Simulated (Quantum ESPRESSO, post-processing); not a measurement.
# GaP/InP(110) interfaces: a series in the in-plane cubic lattice constant, part 2 of 3

Wanted: a table for GaP/InP(110) interfaces against the in-plane cubic lattice constant, and what can be fitted to it.

Quantum ESPRESSO 7.5; plane-wave DFT, LDA, GBRV ultrasoft pseudopotentials.

So far. Step 6 (SCF with pw.x, 5.371 Å): By band count these two levels touch or overlap: there is no gap, and they are no band edges. Step 11 (Relaxing cell and ions, 5.445 Å):  The last row is no step: it is a fresh SCF in the final cell with a new plane-wave basis, +1 meV from the row before.

**13. Relaxing cell and ions, 5.445 Å**

System of this step: InP, held at a = 5.445 Å in the (110) plane. The structure is orthorhombic, space group Imm2 (No. 44). The conventional cell has a = 3.850 Å, b = 4.319 Å, c = 5.445 Å, α = 90.00°, β = 90.00°, γ = 90.00°. Nearest to In lie 4 P at 2.36 to 2.55 Å. P has 4 In at 2.36 to 2.55 Å nearest. Farther neighbours are not listed.

m1.relax.in reads:

```
&control
  prefix = 'm1.relax'
  outdir = './out'
  pseudo_dir = './pseudo'
  nstep = 70
  forc_conv_thr = 0.0004
  calculation = 'vc-relax'
/
&system
  ibrav = 0
  nat = 4
  ntyp = 2
  ecutwfc = 48
  ecutrho = 240
  occupations = 'smearing'
  smearing = 'fd'
  degauss = 0.002
/
&electrons
  conv_thr = 1e-09
  mixing_beta = 0.4
  electron_maxstep = 120
/
&ions
/
&cell
  cell_dofree = 'z'
  press_conv_thr = 0.4
/
ATOMIC_SPECIES
  In  114.8180  in_lda_v1.4.uspp.F.UPF
  P   30.9738  p_lda_v1.5.uspp.F.UPF
CELL_PARAMETERS angstrom
  5.44500000000000 0.00000000000000 0.00000000000000
  0.00000000000000 3.85019642356075 0.00000000000000
  0.00000000000000 0.00000000000000 4.31915034795045
ATOMIC_POSITIONS crystal
  In  0.000000000000 0.000000000000 0.000000000000
  P   0.250000000000 0.500000000000 0.000000000000
  In  0.500000000000 0.500000000000 0.500000000000
  P   0.750000000000 0.000000000000 0.500000000000
K_POINTS automatic
  3 4 4 0 0 0
```

The run is started by

```sh
$ OMP_NUM_THREADS=1 mpirun -n 4 pw.x -nk 2 -in m1.relax.in > m1.relax.out
```

Run time: 72 s. Hardware: 4 MPI ranks of Arm Neoverse V1, shared host; peak memory 0.37 GiB.

Step by step:

| step | energy less that of the first step (eV) | largest force (eV/Å) | volume (Å³) |
| --- | --- | --- | --- |
| 1 | 0.0000 | 1.4312 | 90.55 |
| 2 | -0.1355 | 0.7965 | 90.12 |
| 3 | -0.1950 | 0.1397 | 90.00 |
| 4 | -0.2021 | 0.0324 | 90.34 |
| 5 | -0.2076 | 0.0058 | 90.85 |
| 6 | -0.2110 | 0.0278 | 91.62 |
| 7 | -0.2111 | 0.0104 | 91.67 |
| 8 | -0.2111 | 0.0001 | 91.69 |
| 9 | -0.2134 | 0.0000 | 91.69 |

| cell as run | before | after | change |
| --- | --- | --- | --- |
| a (Å) | 5.445 | 5.445 | +0.0 % |
| b (Å) | 3.850 | 3.850 | +0.0 % |
| c (Å) | 4.319 | 4.373 | +1.3 % |
| volume (Å³/atom) | 22.64 | 22.92 | +1.3 % |

The atoms that moved most (Å, as changes of fractional coordinates times the final cell):

| atom | dx | dy | dz | length |
| --- | --- | --- | --- | --- |
| In3 | -0.082 | 0.000 | 0.000 | 0.082 |
| P4 | 0.082 | 0.000 | 0.000 | 0.082 |
| P2 | 0.082 | 0.000 | 0.000 | 0.082 |
| In1 | -0.082 | 0.000 | 0.000 | 0.082 |

The relaxed structure:

```xyz
4
Lattice="5.4450 0.0000 0.0000 0.0000 3.8502 0.0000 0.0000 0.0000 4.3734" Properties=species:S:1:pos:R:3 pbc="T T T"
In   -0.0822    0.0000    0.0000
P     1.4434    1.9251    0.0000
In    2.6403    1.9251    2.1867
P     4.1659    0.0000    2.1867
```

 The last row is no step: it is a fresh SCF in the final cell with a new plane-wave basis, -2 meV from the row before.

This step gave:

```
free energy             : -4046.1005 eV
energy at zero smearing : -4046.1000 eV
Fermi energy            : 8.338 eV
```

**14. Ground state, 5.445 Å**

m1.bulk.in reads:

```
&control
  prefix = 'm1.bulk'
  outdir = './out'
  pseudo_dir = './pseudo'
  calculation = 'scf'
  tprnfor = .true.
/
&system
  ibrav = 0
  nat = 4
  ntyp = 2
  ecutwfc = 40
  ecutrho = 200
  occupations = 'smearing'
  smearing = 'fd'
  degauss = 0.002
  nbnd = 22
/
&electrons
  conv_thr = 1e-09
  mixing_beta = 0.4
  electron_maxstep = 120
/
ATOMIC_SPECIES
  In  114.8180  in_lda_v1.4.uspp.F.UPF
  P   30.9738  p_lda_v1.5.uspp.F.UPF
CELL_PARAMETERS angstrom
  5.44500000000000 0.00000000000000 0.00000000000000
  0.00000000000000 3.85019642400000 0.00000000000000
  0.00000000000000 0.00000000000000 4.37339175200000
ATOMIC_POSITIONS crystal
  In  -0.015087616200 0.000000000000 0.000000000000
  P   0.265088474400 0.500000000000 0.000000000000
  In  0.484910148900 0.500000000000 0.500000000000
  P   0.765088992900 0.000000000000 0.500000000000
K_POINTS automatic
  6 8 8 0 0 0
```

The run is started by

```sh
$ OMP_NUM_THREADS=1 mpirun -n 4 pw.x -nk 4 -in m1.bulk.in > m1.bulk.out
```

Wall time 36 s (4 MPI ranks); peak memory 0.41 GiB; 2.4 min of CPU time.

Numbers from this step:

| Property | Result |
| --- | --- |
| free energy | -4046.0725 eV |
| energy at zero smearing | -4046.0723 eV |
| Fermi energy | 8.357 eV |
| valence top, on the run's zero | 8.319 eV |
| conduction bottom, on the run's zero | 8.396 eV |
| gap by band count | 0.07641 eV |

**15. SCF with pw.x, 5.445 Å**

System of this step: GaP/InP(110) superlattice, 6 + 6 layers, a = 5.445 Å in the plane. The cell holds 24 atoms: 6 Ga, 12 P and 6 In. Its edges and angles: a = 5.445 Å, b = 3.850 Å, c = 24.521 Å, α = 90.0°, β = 90.0°, γ = 90.0°. The structure's axis is c.

m1.scf.in reads:

```
&control
  prefix = 'm1.scf'
  outdir = './out'
  pseudo_dir = './pseudo'
  calculation = 'scf'
  tprnfor = .true.
/
&system
  ibrav = 0
  nat = 24
  ntyp = 3
  ecutwfc = 40
  ecutrho = 200
  occupations = 'smearing'
  smearing = 'fd'
  degauss = 0.002
/
&electrons
  conv_thr = 1e-08
  mixing_beta = 0.4
  electron_maxstep = 160
  mixing_mode = 'TF'
  mixing_ndim = 12
/
ATOMIC_SPECIES
  Ga  69.7230  ga_lda_v1.4.uspp.F.UPF
  P   30.9738  p_lda_v1.5.uspp.F.UPF
  In  114.8180  in_lda_v1.4.uspp.F.UPF
CELL_PARAMETERS angstrom
  5.44500000000000 0.00000000000000 0.00000000000000
  0.00000000000000 3.85019642400000 0.00000000000000
  0.00000000000000 0.00000000000000 24.52130241300000
ATOMIC_POSITIONS crystal
  Ga  0.000893796300 0.000000000000 0.000000000000
  P   0.249105993500 0.500000000000 0.000000000000
  Ga  0.500894222900 0.500000000000 0.077491310514
  P   0.749105987300 0.000000000000 0.077491310514
  Ga  0.000893796300 0.000000000000 0.154982621029
  P   0.249105993500 0.500000000000 0.154982621029
  Ga  0.500894222900 0.500000000000 0.232473931543
  P   0.749105987300 0.000000000000 0.232473931543
  Ga  0.000893796300 0.000000000000 0.309965242057
  P   0.249105993500 0.500000000000 0.309965242057
  Ga  0.500894222900 0.500000000000 0.387456552571
  P   0.749105987300 0.000000000000 0.387456552571
  In  -0.015087616200 0.000000000000 0.464947863086
  P   0.265088474400 0.500000000000 0.464947863086
  In  0.484910148900 0.500000000000 0.554123219238
  P   0.765088992900 0.000000000000 0.554123219238
  In  -0.015087616200 0.000000000000 0.643298575390
  P   0.265088474400 0.500000000000 0.643298575390
  In  0.484910148900 0.500000000000 0.732473931543
  P   0.765088992900 0.000000000000 0.732473931543
  In  -0.015087616200 0.000000000000 0.821649287695
  P   0.265088474400 0.500000000000 0.821649287695
  In  0.484910148900 0.500000000000 0.910824643848
  P   0.765088992900 0.000000000000 0.910824643848
K_POINTS automatic
  4 6 1 0 0 0
```

The run is started by

```sh
$ OMP_NUM_THREADS=1 mpirun -n 4 pw.x -nk 2 -in m1.scf.in > m1.scf.out
```

Run time: 20 min. Hardware: 4 MPI ranks; peak memory 1.5 GiB.

This step gave:

```
free energy  : -47288.9823 eV
Fermi energy : 8.513 eV
```

**16. The line-up**

This step gave:

| Property | Result |
| --- | --- |
| mean potential in the stack, first crystal | 2.983 eV |
| valence top over the bulk's mean potential, first crystal | 4.720 eV |
| conduction bottom over the bulk's mean potential, first crystal | 6.091 eV |
| slope of the running mean in the stack, first crystal | -0.002349 eV/Å |
| period along the stack, first crystal | 3.800 Å |
| mean potential in the stack, second crystal | 2.604 eV |
| valence top over the bulk's mean potential, second crystal | 5.761 eV |
| conduction bottom over the bulk's mean potential, second crystal | 5.837 eV |
| slope of the running mean in the stack, second crystal | 0.002818 eV/Å |
| period along the stack, second crystal | 4.373 Å |

**17. Variable-cell relaxation, 5.818 Å**

System of this step: GaP, held at a = 5.818 Å in the (110) plane. The structure is orthorhombic, space group Imm2 (No. 44). Conventional cell: a = 3.661 Å, b = 4.114 Å, c = 5.818 Å, α = 90.00°, β = 90.00°, γ = 90.00°. Nearest to Ga lie 4 P at 2.34 to 2.52 Å. Nearest to P lie 4 Ga at 2.34 to 2.52 Å. Farther neighbours are not listed.

m6.first.relax.in reads:

```
&control
  prefix = 'm6.first.relax'
  outdir = './out'
  pseudo_dir = './pseudo'
  nstep = 70
  forc_conv_thr = 0.0004
  calculation = 'vc-relax'
/
&system
  ibrav = 0
  nat = 4
  ntyp = 2
  ecutwfc = 48
  ecutrho = 240
  occupations = 'smearing'
  smearing = 'fd'
  degauss = 0.002
/
&electrons
  conv_thr = 1e-09
  mixing_beta = 0.4
  electron_maxstep = 120
/
&ions
/
&cell
  cell_dofree = 'z'
  press_conv_thr = 0.4
/
ATOMIC_SPECIES
  Ga  69.7230  ga_lda_v1.4.uspp.F.UPF
  P   30.9738  p_lda_v1.5.uspp.F.UPF
CELL_PARAMETERS angstrom
  5.81800000000000 0.00000000000000 0.00000000000000
  0.00000000000000 4.11394725294333 0.00000000000000
  0.00000000000000 0.00000000000000 3.66141305511957
ATOMIC_POSITIONS crystal
  Ga  0.000000000000 0.000000000000 0.000000000000
  P   0.250000000000 0.500000000000 0.000000000000
  Ga  0.500000000000 0.500000000000 0.500000000000
  P   0.750000000000 0.000000000000 0.500000000000
K_POINTS automatic
  3 4 4 0 0 0
```

The run is started by

```sh
$ OMP_NUM_THREADS=1 mpirun -n 4 pw.x -nk 2 -in m6.first.relax.in > m6.first.relax.out
```

The job ended after 78 s (4 MPI ranks; peak memory 0.37 GiB).

The steps of the relaxation:

| step | energy less that of the first step (eV) | largest force (eV/Å) | volume (Å³) |
| --- | --- | --- | --- |
| 1 | 0.0000 | 0.4570 | 87.64 |
| 2 | -0.0223 | 0.2697 | 88.16 |
| 3 | -0.0335 | 0.0279 | 88.80 |
| 4 | -0.0336 | 0.0099 | 88.83 |
| 5 | -0.0336 | 0.0034 | 88.82 |
| 6 | -0.0336 | 0.0007 | 88.80 |
| 7 | -0.0337 | 0.0005 | 88.77 |
| 8 | -0.0356 | 0.0005 | 88.77 |

| cell as run | before | after | change |
| --- | --- | --- | --- |
| a (Å) | 5.818 | 5.818 | +0.0 % |
| b (Å) | 4.114 | 4.114 | +0.0 % |
| c (Å) | 3.661 | 3.709 | +1.3 % |
| volume (Å³/atom) | 21.91 | 22.19 | +1.3 % |

The atoms that moved most (Å, as changes of fractional coordinates times the final cell):

| atom | dx | dy | dz | length |
| --- | --- | --- | --- | --- |
| P2 | -0.024 | 0.000 | 0.000 | 0.024 |
| Ga3 | 0.024 | 0.000 | 0.000 | 0.024 |
| Ga1 | 0.024 | 0.000 | 0.000 | 0.024 |
| P4 | -0.024 | 0.000 | 0.000 | 0.024 |

Final coordinates:

```xyz
4
Lattice="5.8180 0.0000 0.0000 0.0000 4.1139 0.0000 0.0000 0.0000 3.7087" Properties=species:S:1:pos:R:3 pbc="T T T"
Ga    0.0244    0.0000    0.0000
P     1.4301    2.0570    0.0000
Ga    2.9334    2.0570    1.8544
P     4.3391    0.0000    1.8544
```

 The last row is no step: it is a fresh SCF in the final cell with a new plane-wave basis, -2 meV from the row before.

Read from the output:

```
free energy             : -11716.4686 eV
energy at zero smearing : -11716.4684 eV
Fermi energy            : 6.882 eV
```

**18. Ground state, 5.818 Å**

m6.first.bulk.in reads:

```
&control
  prefix = 'm6.first.bulk'
  outdir = './out'
  pseudo_dir = './pseudo'
  calculation = 'scf'
  tprnfor = .true.
/
&system
  ibrav = 0
  nat = 4
  ntyp = 2
  ecutwfc = 40
  ecutrho = 200
  occupations = 'smearing'
  smearing = 'fd'
  degauss = 0.002
  nbnd = 28
/
&electrons
  conv_thr = 1e-09
  mixing_beta = 0.4
  electron_maxstep = 120
/
ATOMIC_SPECIES
  Ga  69.7230  ga_lda_v1.4.uspp.F.UPF
  P   30.9738  p_lda_v1.5.uspp.F.UPF
CELL_PARAMETERS angstrom
  5.81800000000000 0.00000000000000 0.00000000000000
  0.00000000000000 4.11394725300000 0.00000000000000
  0.00000000000000 0.00000000000000 3.70874865800000
ATOMIC_POSITIONS crystal
  Ga  0.004186761800 0.000000000000 0.000000000000
  P   0.245813148200 0.500000000000 0.000000000000
  Ga  0.504186783300 0.500000000000 0.500000000000
  P   0.745813306600 0.000000000000 0.500000000000
K_POINTS automatic
  6 8 8 0 0 0
```

The run is started by

```sh
$ OMP_NUM_THREADS=1 mpirun -n 4 pw.x -nk 4 -in m6.first.bulk.in > m6.first.bulk.out
```

Wall time 44 s (4 MPI ranks); peak memory 0.42 GiB.

This step gave:

| Property | Result |
| --- | --- |
| free energy | -11716.5231 eV |
| Fermi energy | 6.871 eV |
| valence top, on the run's zero | 6.780 eV |
| conduction bottom, on the run's zero | 6.954 eV |
| gap by band count | 0.1734 eV |

**19. Variable-cell relaxation, 5.818 Å**

System of this step: InP, held at a = 5.818 Å in the (110) plane. It takes space group Imm2 (No. 44, orthorhombic). The conventional cell has a = 4.114 Å, b = 4.161 Å, c = 5.818 Å, α = 90.00°, β = 90.00°, γ = 90.00°. Nearest to In lie 4 P at 2.52 to 2.54 Å. P has 4 In at 2.52 to 2.54 Å nearest. Farther neighbours are not listed.

m6.relax.in reads:

```
&control
  prefix = 'm6.relax'
  outdir = './out'
  pseudo_dir = './pseudo'
  nstep = 70
  forc_conv_thr = 0.0004
  calculation = 'vc-relax'
/
&system
  ibrav = 0
  nat = 4
  ntyp = 2
  ecutwfc = 48
  ecutrho = 240
  occupations = 'smearing'
  smearing = 'fd'
  degauss = 0.002
/
&electrons
  conv_thr = 1e-09
  mixing_beta = 0.4
  electron_maxstep = 120
/
&ions
/
&cell
  cell_dofree = 'z'
  press_conv_thr = 0.4
/
ATOMIC_SPECIES
  In  114.8180  in_lda_v1.4.uspp.F.UPF
  P   30.9738  p_lda_v1.5.uspp.F.UPF
CELL_PARAMETERS angstrom
  5.81800000000000 0.00000000000000 0.00000000000000
  0.00000000000000 4.11394725294333 0.00000000000000
  0.00000000000000 0.00000000000000 4.16125764635218
ATOMIC_POSITIONS crystal
  In  0.000000000000 0.000000000000 0.000000000000
  P   0.250000000000 0.500000000000 0.000000000000
  In  0.500000000000 0.500000000000 0.500000000000
  P   0.750000000000 0.000000000000 0.500000000000
K_POINTS automatic
  3 4 4 0 0 0
```

The run is started by

```sh
$ OMP_NUM_THREADS=1 mpirun -n 4 pw.x -nk 2 -in m6.relax.in > m6.relax.out
```

Run time: 69 s. Hardware: 4 MPI ranks; peak memory 0.38 GiB; 4.6 min of CPU time.

Step by step:

| step | energy less that of the first step (eV) | largest force (eV/Å) | volume (Å³) |
| --- | --- | --- | --- |
| 1 | 0.0000 | 0.0921 | 99.60 |
| 2 | -0.0023 | 0.0426 | 99.36 |
| 3 | -0.0036 | 0.0020 | 99.09 |
| 4 | -0.0040 | 0.0288 | 98.86 |
| 5 | -0.0040 | 0.0248 | 98.80 |
| 6 | -0.0041 | 0.0117 | 98.74 |
| 7 | -0.0042 | 0.0004 | 98.71 |
| 8 | -0.0029 | 0.0004 | 98.71 |

| cell as run | before | after | change |
| --- | --- | --- | --- |
| a (Å) | 5.818 | 5.818 | +0.0 % |
| b (Å) | 4.114 | 4.114 | +0.0 % |
| c (Å) | 4.161 | 4.124 | -0.9 % |
| volume (Å³/atom) | 24.90 | 24.68 | -0.9 % |

The relaxed structure:

```xyz
4
Lattice="5.8180 0.0000 0.0000 0.0000 4.1139 0.0000 0.0000 0.0000 4.1243" Properties=species:S:1:pos:R:3 pbc="T T T"
In   -0.0013    0.0000    0.0000
P     1.4558    2.0570    0.0000
In    2.9077    2.0570    2.0621
P     4.3648    0.0000    2.0621
```

 The last row is no step: it is a fresh SCF in the final cell with a new plane-wave basis, +1 meV from the row before.

This step gave:

- free energy: -4046.4438 eV
- Fermi energy: 7.295 eV

**20. Self-consistent run, 5.818 Å**

m6.bulk.in reads:

```
&control
  prefix = 'm6.bulk'
  outdir = './out'
  pseudo_dir = './pseudo'
  calculation = 'scf'
  tprnfor = .true.
/
&system
  ibrav = 0
  nat = 4
  ntyp = 2
  ecutwfc = 40
  ecutrho = 200
  occupations = 'smearing'
  smearing = 'fd'
  degauss = 0.002
  nbnd = 22
/
&electrons
  conv_thr = 1e-09
  mixing_beta = 0.4
  electron_maxstep = 120
/
ATOMIC_SPECIES
  In  114.8180  in_lda_v1.4.uspp.F.UPF
  P   30.9738  p_lda_v1.5.uspp.F.UPF
CELL_PARAMETERS angstrom
  5.81800000000000 0.00000000000000 0.00000000000000
  0.00000000000000 4.11394725300000 0.00000000000000
  0.00000000000000 0.00000000000000 4.12428009100000
ATOMIC_POSITIONS crystal
  In  -0.000225899400 0.000000000000 0.000000000000
  P   0.250225891400 0.500000000000 0.000000000000
  In  0.499774114600 0.500000000000 0.500000000000
  P   0.750225893300 0.000000000000 0.500000000000
K_POINTS automatic
  6 8 8 0 0 0
```

The run is started by

```sh
$ OMP_NUM_THREADS=1 mpirun -n 4 pw.x -nk 4 -in m6.bulk.in > m6.bulk.out
```

Wall time 28 s (4 MPI ranks); peak memory 0.42 GiB.

Read from the output:

| Item | Value |
| --- | --- |
| free energy | -4046.4328 eV |
| Fermi energy | 7.285 eV |
| valence top, on the run's zero | 6.994 eV |
| conduction bottom, on the run's zero | 7.549 eV |
| gap by band count | 0.5549 eV |

**21. SCF with pw.x, 5.818 Å**

System of this step: GaP/InP(110) superlattice, 6 + 6 layers, a = 5.818 Å in the plane. The cell holds 24 atoms: 6 Ga, 12 P and 6 In. Cell: a = 5.818 Å, b = 4.114 Å, c = 23.499 Å, α = 90.0°, β = 90.0°, γ = 90.0°. The structure's axis is c.

m6.scf.in reads:

```
&control
  prefix = 'm6.scf'
  outdir = './out'
  pseudo_dir = './pseudo'
  calculation = 'scf'
  tprnfor = .true.
/
&system
  ibrav = 0
  nat = 24
  ntyp = 3
  ecutwfc = 40
  ecutrho = 200
  occupations = 'smearing'
  smearing = 'fd'
  degauss = 0.002
/
&electrons
  conv_thr = 1e-08
  mixing_beta = 0.4
  electron_maxstep = 160
  mixing_mode = 'TF'
  mixing_ndim = 12
/
ATOMIC_SPECIES
  Ga  69.7230  ga_lda_v1.4.uspp.F.UPF
  P   30.9738  p_lda_v1.5.uspp.F.UPF
  In  114.8180  in_lda_v1.4.uspp.F.UPF
CELL_PARAMETERS angstrom
  5.81800000000000 0.00000000000000 0.00000000000000
  0.00000000000000 4.11394725300000 0.00000000000000
  0.00000000000000 0.00000000000000 23.49908624700000
ATOMIC_POSITIONS crystal
  Ga  0.004186761800 0.000000000000 0.000000000000
  P   0.245813148200 0.500000000000 0.000000000000
  Ga  0.504186783300 0.500000000000 0.078912614282
  P   0.745813306600 0.000000000000 0.078912614282
  Ga  0.004186761800 0.000000000000 0.157825228565
  P   0.245813148200 0.500000000000 0.157825228565
  Ga  0.504186783300 0.500000000000 0.236737842847
  P   0.745813306600 0.000000000000 0.236737842847
  Ga  0.004186761800 0.000000000000 0.315650457130
  P   0.245813148200 0.500000000000 0.315650457130
  Ga  0.504186783300 0.500000000000 0.394563071412
  P   0.745813306600 0.000000000000 0.394563071412
  In  -0.000225899400 0.000000000000 0.473475685695
  P   0.250225891400 0.500000000000 0.473475685695
  In  0.499774114600 0.500000000000 0.561229738079
  P   0.750225893300 0.000000000000 0.561229738079
  In  -0.000225899400 0.000000000000 0.648983790463
  P   0.250225891400 0.500000000000 0.648983790463
  In  0.499774114600 0.500000000000 0.736737842847
  P   0.750225893300 0.000000000000 0.736737842847
  In  -0.000225899400 0.000000000000 0.824491895232
  P   0.250225891400 0.500000000000 0.824491895232
  In  0.499774114600 0.500000000000 0.912245947616
  P   0.750225893300 0.000000000000 0.912245947616
K_POINTS automatic
  4 6 1 0 0 0
```

The run is started by

```sh
$ OMP_NUM_THREADS=1 mpirun -n 4 pw.x -nk 2 -in m6.scf.in > m6.scf.out
```

It took 15 min on 4 MPI ranks; peak memory 1.6 GiB.

Numbers from this step:

```
free energy  : -47288.6444 eV
Fermi energy : 7.059 eV
```

**22. The line-up**

Numbers from this step:

* mean potential in the stack, first crystal: 2.908 eV
* valence top over the bulk's mean potential, first crystal: 4.053 eV
* conduction bottom over the bulk's mean potential, first crystal: 4.226 eV
* slope of the running mean in the stack, first crystal: -0.004311 eV/Å
* period along the stack, first crystal: 3.709 Å
* mean potential in the stack, second crystal: 2.211 eV
* valence top over the bulk's mean potential, second crystal: 4.617 eV
* conduction bottom over the bulk's mean potential, second crystal: 5.172 eV
* slope of the running mean in the stack, second crystal: 0.003750 eV/Å
* period along the stack, second crystal: 4.124 Å

**23. Relaxing cell and ions, 5.893 Å**

System of this step: GaP, held at a = 5.893 Å in the (110) plane. The structure is orthorhombic, space group Imm2 (No. 44). The conventional cell has a = 3.630 Å, b = 4.167 Å, c = 5.893 Å, α = 90.00°, β = 90.00°, γ = 90.00°. Ga has 4 P at 2.34 to 2.55 Å nearest. Nearest to P lie 4 Ga at 2.34 to 2.55 Å. Farther neighbours are not listed.

m7.first.relax.in reads:

```
&control
  prefix = 'm7.first.relax'
  outdir = './out'
  pseudo_dir = './pseudo'
  nstep = 70
  forc_conv_thr = 0.0004
  calculation = 'vc-relax'
/
&system
  ibrav = 0
  nat = 4
  ntyp = 2
  ecutwfc = 48
  ecutrho = 240
  occupations = 'smearing'
  smearing = 'fd'
  degauss = 0.002
/
&electrons
  conv_thr = 1e-09
  mixing_beta = 0.4
  electron_maxstep = 120
/
&ions
/
&cell
  cell_dofree = 'z'
  press_conv_thr = 0.4
/
ATOMIC_SPECIES
  Ga  69.7230  ga_lda_v1.4.uspp.F.UPF
  P   30.9738  p_lda_v1.5.uspp.F.UPF
CELL_PARAMETERS angstrom
  5.89300000000000 0.00000000000000 0.00000000000000
  0.00000000000000 4.16698026153232 0.00000000000000
  0.00000000000000 0.00000000000000 3.62985650582081
ATOMIC_POSITIONS crystal
  Ga  0.000000000000 0.000000000000 0.000000000000
  P   0.250000000000 0.500000000000 0.000000000000
  Ga  0.500000000000 0.500000000000 0.500000000000
  P   0.750000000000 0.000000000000 0.500000000000
K_POINTS automatic
  3 4 4 0 0 0
```

The run is started by

```sh
$ OMP_NUM_THREADS=1 mpirun -n 4 pw.x -nk 2 -in m7.first.relax.in > m7.first.relax.out
```

The job ended after 82 s (4 MPI ranks; peak memory 0.37 GiB; 5.4 min of CPU time).

Step by step:

| step | energy less that of the first step (eV) | largest force (eV/Å) | volume (Å³) |
| --- | --- | --- | --- |
| 1 | 0.0000 | 0.4955 | 89.13 |
| 2 | -0.0299 | 0.3068 | 89.79 |
| 3 | -0.0469 | 0.0488 | 90.65 |
| 4 | -0.0472 | 0.0183 | 90.71 |
| 5 | -0.0473 | 0.0071 | 90.70 |
| 6 | -0.0473 | 0.0022 | 90.66 |
| 7 | -0.0473 | 0.0008 | 90.61 |
| 8 | -0.0473 | 0.0009 | 90.57 |
| 9 | -0.0499 | 0.0009 | 90.57 |

| cell as run | before | after | change |
| --- | --- | --- | --- |
| a (Å) | 5.893 | 5.893 | +0.0 % |
| b (Å) | 4.167 | 4.167 | +0.0 % |
| c (Å) | 3.630 | 3.688 | +1.6 % |
| volume (Å³/atom) | 22.28 | 22.64 | +1.6 % |

The atoms that moved most (Å, as changes of fractional coordinates times the final cell):

| atom | dx | dy | dz | length |
| --- | --- | --- | --- | --- |
| Ga1 | 0.030 | 0.000 | 0.000 | 0.030 |
| P2 | -0.030 | 0.000 | 0.000 | 0.030 |
| P4 | -0.030 | 0.000 | 0.000 | 0.030 |
| Ga3 | 0.030 | 0.000 | 0.000 | 0.030 |

 The last row is no step: it is a fresh SCF in the final cell with a new plane-wave basis, -3 meV from the row before.

Read from the output:

| Quantity | Value |
| --- | --- |
| free energy | -11716.2895 eV |
| energy at zero smearing | -11716.2891 eV |
| Fermi energy | 6.585 eV |

(Continued in part 3 of 3.)

[Logs are printed without paths, hosts, clocks, repeated set-up lines and the standing remarks that a program may print on its own settings, such as how far it seeks lower states.]

[Hosts, paths, dates, database ids (printed as entryN), source tags and the programs' standing remarks are cut or masked in the printed files.]

[Maps of the electrostatic potential energy from the unnamed code leave out the sawtooth potential of an applied field or a dipole correction, so their vacuum need not be flat; planar profiles and work functions include it.]
